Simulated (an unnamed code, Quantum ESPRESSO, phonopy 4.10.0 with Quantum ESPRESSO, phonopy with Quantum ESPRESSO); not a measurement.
# YBiS3 (Pm-3m): converging finite-displacement phonons, part 2 of 2

Aim: how the phonons of YBiS3 (Pm-3m) from displaced cells move with one setting.

Quantum ESPRESSO 7.5; DFT LDA, scalar-relativistic, plane waves, PseudoDojo norm-conserving pseudopotentials (first level; the others are named where they enter).

So far, highest optical zone-centre mode (no LO-TO term) (cm⁻¹): step 5 (force constants by phonopy, cutoff 25 Ry) 286; step 7 (cutoff 37 Ry) 287.

The structure was built from a prototype and need not be the compound's stable phase.

### 9. Forces on displaced atoms, cutoff 50 Ry

No relaxation ended before, so this is the starting cell.

Contents of forces.py:

```python
import os
import numpy as np
from ase.io import read, write
from ase.calculators.espresso import Espresso, EspressoProfile
from glob import glob

def calculator(label):
    return Espresso(profile=EspressoProfile(command='mpirun -n 4 pw.x -nk 4', pseudo_dir=os.path.abspath('pseudo')), directory=label,
                    pseudopotentials={'Bi': 'Bi.upf', 'Y': 'Y.upf', 'S': 'S.upf'}, kpts=(8, 8, 8),
                    input_data=dict(ecutwfc=50.0, ecutrho=200.0, occupations='smearing', smearing='fd', degauss=0.00735, conv_thr=1e-10,
                                    mixing_beta=0.7, electron_maxstep=200, tprnfor=True, tstress=False))

forces = []
for name in sorted(glob('POSCAR-*')):
    atoms = read(name, format='vasp')
    atoms.calc = calculator(name.replace('POSCAR', 'disp'))
    forces.append(atoms.get_forces())
    print(name, 'energy', round(atoms.get_potential_energy(), 6), 'eV  largest force', round(float(abs(forces[-1]).max()), 5), 'eV/A', flush=True)
np.save('forces.npy', np.array(forces))
```

Contents of POSCAR:

```
Bi Y  S 
 1.0000000000000000
     5.3704000000000001    0.0000000000000000    0.0000000000000000
     0.0000000000000000    5.3704000000000001    0.0000000000000000
     0.0000000000000000    0.0000000000000000    5.3704000000000001
 Bi  Y   S  
   1   1   3
Direct
  0.0000000000000000  0.0000000000000000  0.0000000000000000
  0.4999999999999999  0.4999999999999999  0.4999999999999999
  0.4999999999999999  0.4999999999999999  0.0000000000000000
  0.4999999999999999  0.0000000000000000  0.4999999999999999
  0.0000000000000000  0.4999999999999999  0.4999999999999999
```

Contents of displace.py:

```python
import phonopy
from phonopy.interface.calculator import read_crystal_structure, write_supercells_with_displacements

cell, info = read_crystal_structure('POSCAR', interface_mode='vasp')
ph = phonopy.Phonopy(cell, supercell_matrix=[1, 1, 1], primitive_matrix='P')
ph.generate_displacements(distance=0.02)
write_supercells_with_displacements('vasp', ph.supercell, ph.supercells_with_displacements)
ph.save('phonopy_disp.yaml')
print(len(ph.supercells_with_displacements), 'displaced supercells of', len(ph.supercell), 'atoms')
```

The run is started by

```sh
$ python displace.py
$ python forces.py
```

Log:

```text
POSCAR-001 energy -4245.277135 eV  largest force 0.08768 eV/A
POSCAR-002 energy -4245.275192 eV  largest force 0.12258 eV/A
POSCAR-003 energy -4245.27566 eV  largest force 0.11206 eV/A
```

Hardware: 4 MPI ranks of Arm Neoverse V1, shared host.

The largest force components lie between 0.088 and 0.12 eV/Å.

### 10. Force constants by phonopy, cutoff 50 Ry

Contents of phonons.py:

```python
import numpy as np
import phonopy

ph = phonopy.load('phonopy_disp.yaml', produce_fc=False, is_nac=False)
f = np.load('forces.npy')
ph.forces = f - f.mean(axis=1, keepdims=True)
ph.produce_force_constants()
ph.symmetrize_force_constants()
ph.run_qpoints([[0, 0, 0]])
print('THz', np.round(ph.qpoints.frequencies[0], 3))
ph.set_irreps([0, 0, 0], degeneracy_tolerance=0.05)
ph.show_irreps()
```

The run is started by

```sh
$ python phonons.py
```

Log:

```text
THz [-4.293 -4.293 -4.293 -4.286 -4.286 -4.286 -0.    -0.     0.     1.524
  1.524  1.524  8.655  8.655  8.655]

-------------------------------
  Irreducible representations
-------------------------------
q-point: [0. 0. 0.]
Point group: m-3m
Point group at q-point: m-3m

Original rotation matrices:

     1         2         3         4         5         6
 --------  --------  --------  --------  --------  --------
  1  0  0  -1  0  0   0 -1  0   0  1  0  -1  0  0   1  0  0
  0  1  0   0 -1  0   1  0  0  -1  0  0   0 -1  0   0  1  0
  0  0  1   0  0 -1   0  0  1   0  0 -1   0  0  1   0  0 -1

     7         8         9        10        11        12
 --------  --------  --------  --------  --------  --------
[...]
13        14        15        16        17        18
 --------  --------  --------  --------  --------  --------
[...]
37        38        39        40        41        42
[...]
43        44        45        46        47        48
[...]
Transformation matrix:

 1.000  0.000  0.000
 0.000  1.000  0.000
[...]
C2        sgd       C3        S6        C4        S4
[...]
C3        S6        C2        sgd       C3        S6
[...]
C4        S4        C3        S6        C4        S4
[...]
C3        S6        C2        sgd       C3        S6
 --------  --------  --------  --------  --------  --------
[...]
C2        sgd       C3        S6        C4        S4
 --------  --------  --------  --------  --------  --------
[...]
0  0 -1   0  0  1   0  0 -1   0  0  1   0  0 -1   0  0  1
  0 -1  0   0  1  0  -1  0  0   1  0  0   0  1  0   0 -1  0

Character table:

  1 (  -4.293): Not found. Try adjusting tolerance value in IRREPS.
    ( 6,   0.0) ( 6, 180.0) ( 0,   0.0) ( 0,   0.0) ( 2, 180.0) ( 2,   0.0)
    ( 0,   0.0) ( 0,   0.0) ( 2, 180.0) ( 2,   0.0) ( 0,   0.0) ( 0,   0.0)
    ( 2, 180.0) ( 2,   0.0) ( 0,   0.0) ( 0,   0.0) ( 0,   0.0) ( 0,   0.0)
[...]
7 (  -0.000): T1u
[...]
10 (   1.524): T1u
[...]
13 (   8.655): T1u
[...]
( 0,   0.0) ( 0,   0.0) ( 1, 180.0) ( 1,   0.0) ( 0,   0.0) ( 0,   0.0)
    ( 1, 180.0) ( 1,   0.0) ( 0,   0.0) ( 0,   0.0) ( 1,   0.0) ( 1, 180.0)
```

The highest optical mode goes from 286.3 cm⁻¹ in the first run to 288.7 cm⁻¹ in the same cell.

### 11. The two compared: Quantum ESPRESSO LDA PseudoDojo 25 and Quantum ESPRESSO LDA PseudoDojo 50

Modes are paired by rank here, not by symmetry.

Worked out from the results:

| Quantity | Value |
| --- | --- |
| root-mean-square difference | 8.03 cm⁻¹ |
| largest difference | 11.81 cm⁻¹ |

Mode numbers are those of the first run; the acoustic modes at Γ are left out. Frequencies side by side, by row:

```
q (reciprocal lattice)  mode  Quantum ESPRESSO LDA PseudoDojo 25 (cm⁻¹)  Quantum ESPRESSO LDA PseudoDojo 50 (cm⁻¹)
                 0 0 0     1                                       -155                                     -143.2
                 0 0 0     2                                       -155                                     -143.2
                 0 0 0     3                                       -155                                     -143.2
                 0 0 0     4                                     -153.4                                       -143
                 0 0 0     5                                     -153.4                                       -143
                 0 0 0     6                                     -153.4                                       -143
                 0 0 0    10                                      48.78                                      50.84
                 0 0 0    11                                      48.78                                      50.84
                 0 0 0    12                                      48.78                                      50.84
                 0 0 0    13                                      286.3                                      288.7
                 0 0 0    14                                      286.3                                      288.7
                 0 0 0    15                                      286.3                                      288.7
```

The largest difference on the solved modes is 11.8 cm⁻¹, 4.1 % of the first level's highest frequency, between 155i and 143i cm⁻¹ as paired by rank.

### 12. Displaced cells, cutoff 62 Ry

No relaxation ended before, so this is the starting cell.

Changes to forces.py since step 9:

```diff
@@ -9,3 +9,3 @@
                     pseudopotentials={'Bi': 'Bi.upf', 'Y': 'Y.upf', 'S': 'S.upf'}, kpts=(8, 8, 8),
-                    input_data=dict(ecutwfc=50.0, ecutrho=200.0, occupations='smearing', smearing='fd', degauss=0.00735, conv_thr=1e-10,
+                    input_data=dict(ecutwfc=62.0, ecutrho=248.0, occupations='smearing', smearing='fd', degauss=0.00735, conv_thr=1e-10,
                                     mixing_beta=0.7, electron_maxstep=200, tprnfor=True, tstress=False))
```

POSCAR is that of step 9.

displace.py is that of step 9.

The run is started by

```sh
$ python displace.py
$ python forces.py
```

Log:

```text
POSCAR-001 energy -4245.535376 eV  largest force 0.0875 eV/A
POSCAR-002 energy -4245.533433 eV  largest force 0.12249 eV/A
POSCAR-003 energy -4245.5339 eV  largest force 0.112 eV/A
```

The largest force components lie between 0.087 and 0.12 eV/Å.

### 13. Force constants by phonopy, cutoff 62 Ry

phonons.py is that of step 10.

The run is started by

```sh
$ python phonons.py
```

Log:

```text
THz [-4.293 -4.293 -4.293 -4.285 -4.285 -4.285 -0.    -0.     0.     1.527
  1.527  1.527  8.653  8.653  8.653]

-------------------------------
  Irreducible representations
-------------------------------
q-point: [0. 0. 0.]
Point group: m-3m
Point group at q-point: m-3m

Original rotation matrices:

     1         2         3         4         5         6
 --------  --------  --------  --------  --------  --------
  1  0  0  -1  0  0   0 -1  0   0  1  0  -1  0  0   1  0  0
  0  1  0   0 -1  0   1  0  0  -1  0  0   0 -1  0   0  1  0
  0  0  1   0  0 -1   0  0  1   0  0 -1   0  0  1   0  0 -1

     7         8         9        10        11        12
 --------  --------  --------  --------  --------  --------
[...]
13        14        15        16        17        18
 --------  --------  --------  --------  --------  --------
[...]
37        38        39        40        41        42
[...]
43        44        45        46        47        48
[...]
Transformation matrix:

 1.000  0.000  0.000
 0.000  1.000  0.000
[...]
C2        sgd       C3        S6        C4        S4
[...]
C3        S6        C2        sgd       C3        S6
[...]
C4        S4        C3        S6        C4        S4
[...]
C3        S6        C2        sgd       C3        S6
 --------  --------  --------  --------  --------  --------
[...]
C2        sgd       C3        S6        C4        S4
 --------  --------  --------  --------  --------  --------
[...]
0  0 -1   0  0  1   0  0 -1   0  0  1   0  0 -1   0  0  1
  0 -1  0   0  1  0  -1  0  0   1  0  0   0  1  0   0 -1  0

Character table:

  1 (  -4.293): Not found. Try adjusting tolerance value in IRREPS.
    ( 6,   0.0) ( 6, 180.0) ( 0,   0.0) ( 0,   0.0) ( 2, 180.0) ( 2,   0.0)
    ( 0,   0.0) ( 0,   0.0) ( 2, 180.0) ( 2,   0.0) ( 0,   0.0) ( 0,   0.0)
    ( 2, 180.0) ( 2,   0.0) ( 0,   0.0) ( 0,   0.0) ( 0,   0.0) ( 0,   0.0)
[...]
7 (   0.000): T1u
[...]
10 (   1.527): T1u
[...]
13 (   8.653): T1u
[...]
( 0,   0.0) ( 0,   0.0) ( 1, 180.0) ( 1,   0.0) ( 0,   0.0) ( 0,   0.0)
    ( 1, 180.0) ( 1,   0.0) ( 0,   0.0) ( 0,   0.0) ( 1,   0.0) ( 1, 180.0)
```

The highest optical mode goes from 286.3 cm⁻¹ in the first run to 288.6 cm⁻¹ in the same cell.

### 14. The two compared: Quantum ESPRESSO LDA PseudoDojo 25 and Quantum ESPRESSO LDA PseudoDojo 62

Modes are paired by rank here, not by symmetry.

Worked out from the results:

```yaml
root_mean_square_difference: 8.04 cm⁻¹
largest_difference: 11.8 cm⁻¹
```

Mode numbers are those of the first run; the acoustic modes at Γ are left out. Frequencies side by side, by row:

```
q (reciprocal lattice)  mode  Quantum ESPRESSO LDA PseudoDojo 25 (cm⁻¹)  Quantum ESPRESSO LDA PseudoDojo 62 (cm⁻¹)
                 0 0 0     1                                       -155                                     -143.2
                 0 0 0     2                                       -155                                     -143.2
                 0 0 0     3                                       -155                                     -143.2
                 0 0 0     4                                     -153.4                                     -142.9
                 0 0 0     5                                     -153.4                                     -142.9
                 0 0 0     6                                     -153.4                                     -142.9
                 0 0 0    10                                      48.78                                      50.94
                 0 0 0    11                                      48.78                                      50.94
                 0 0 0    12                                      48.78                                      50.94
                 0 0 0    13                                      286.3                                      288.6
                 0 0 0    14                                      286.3                                      288.6
                 0 0 0    15                                      286.3                                      288.6
```

The largest difference on the solved modes is 11.8 cm⁻¹, 4.1 % of the first level's highest frequency, between 155i and 143i cm⁻¹ as paired by rank.

### 15. The ladder

Results are set side by side.

Optical modes at the zone centre, no LO-TO term. Levels:

```
                             level  volume (Å³/atom)  highest (cm⁻¹)  median (cm⁻¹)  lowest optical (cm⁻¹)  imaginary modes
Quantum ESPRESSO LDA PseudoDojo 25             30.98           286.3          -52.3                   -155                6
Quantum ESPRESSO LDA PseudoDojo 37             30.98             287            -46                 -142.7                6
Quantum ESPRESSO LDA PseudoDojo 50             30.98           288.7          -46.1                 -143.2                6
Quantum ESPRESSO LDA PseudoDojo 62             30.98           288.6            -46                 -143.2                6
```

The highest mode spans 286.3 to 288.7 cm⁻¹ over the rows.

### 16. Summary of results

| Property | Result |
| --- | --- |
| highest and lowest optical mode, Quantum ESPRESSO LDA PseudoDojo 25 | 286 and -155 cm⁻¹ |
| highest and lowest optical mode, Quantum ESPRESSO LDA PseudoDojo 37 | 287 and -143 cm⁻¹ |
| highest and lowest optical mode, Quantum ESPRESSO LDA PseudoDojo 50 | 289 and -143 cm⁻¹ |
| highest and lowest optical mode, Quantum ESPRESSO LDA PseudoDojo 62 | 289 and -143 cm⁻¹ |
| highest optical zone-centre mode (no LO-TO term) (first level) | 286.3 cm⁻¹ |

What this shows: No other member stays within 3 cm⁻¹ of the first run. With Quantum ESPRESSO LDA the optical modes of YBiS3 at the zone centre run from 155i to 286 cm⁻¹, so the structure is a saddle point at this level. Every level has imaginary modes at the zone centre, so this structure is a saddle point. Against the first run, Quantum ESPRESSO LDA PseudoDojo 62 comes nearest (11.8 cm⁻¹ at most) and Quantum ESPRESSO LDA PseudoDojo 37 is farthest (12.3 cm⁻¹). The first run is the reference of this series, not a converged limit; all members share the starting cell, since no relaxation ended. These are harmonic frequencies in the cell as listed, which was not relaxed: anharmonic shifts and linewidths are left out, and soft modes can hang on that cell. Spin-orbit coupling is left out, which can matter for the heavy elements here. In a metal the frequencies hang on the k mesh and the smearing, most of all near Kohn anomalies. The unnamed code's run uses PAW files made for PBE under another functional. The structure is a hypothetical one, built on a prototype.

[Host names and launcher messages were left out of these logs when they were recorded.]

[Logs are printed without paths, hosts, clocks, repeated set-up lines and the standing remarks that a program may print on its own settings, such as how far it seeks lower states.]

[Hosts, paths, dates, database ids (printed as entryN), source tags and the programs' standing remarks are cut or masked in the printed files.]
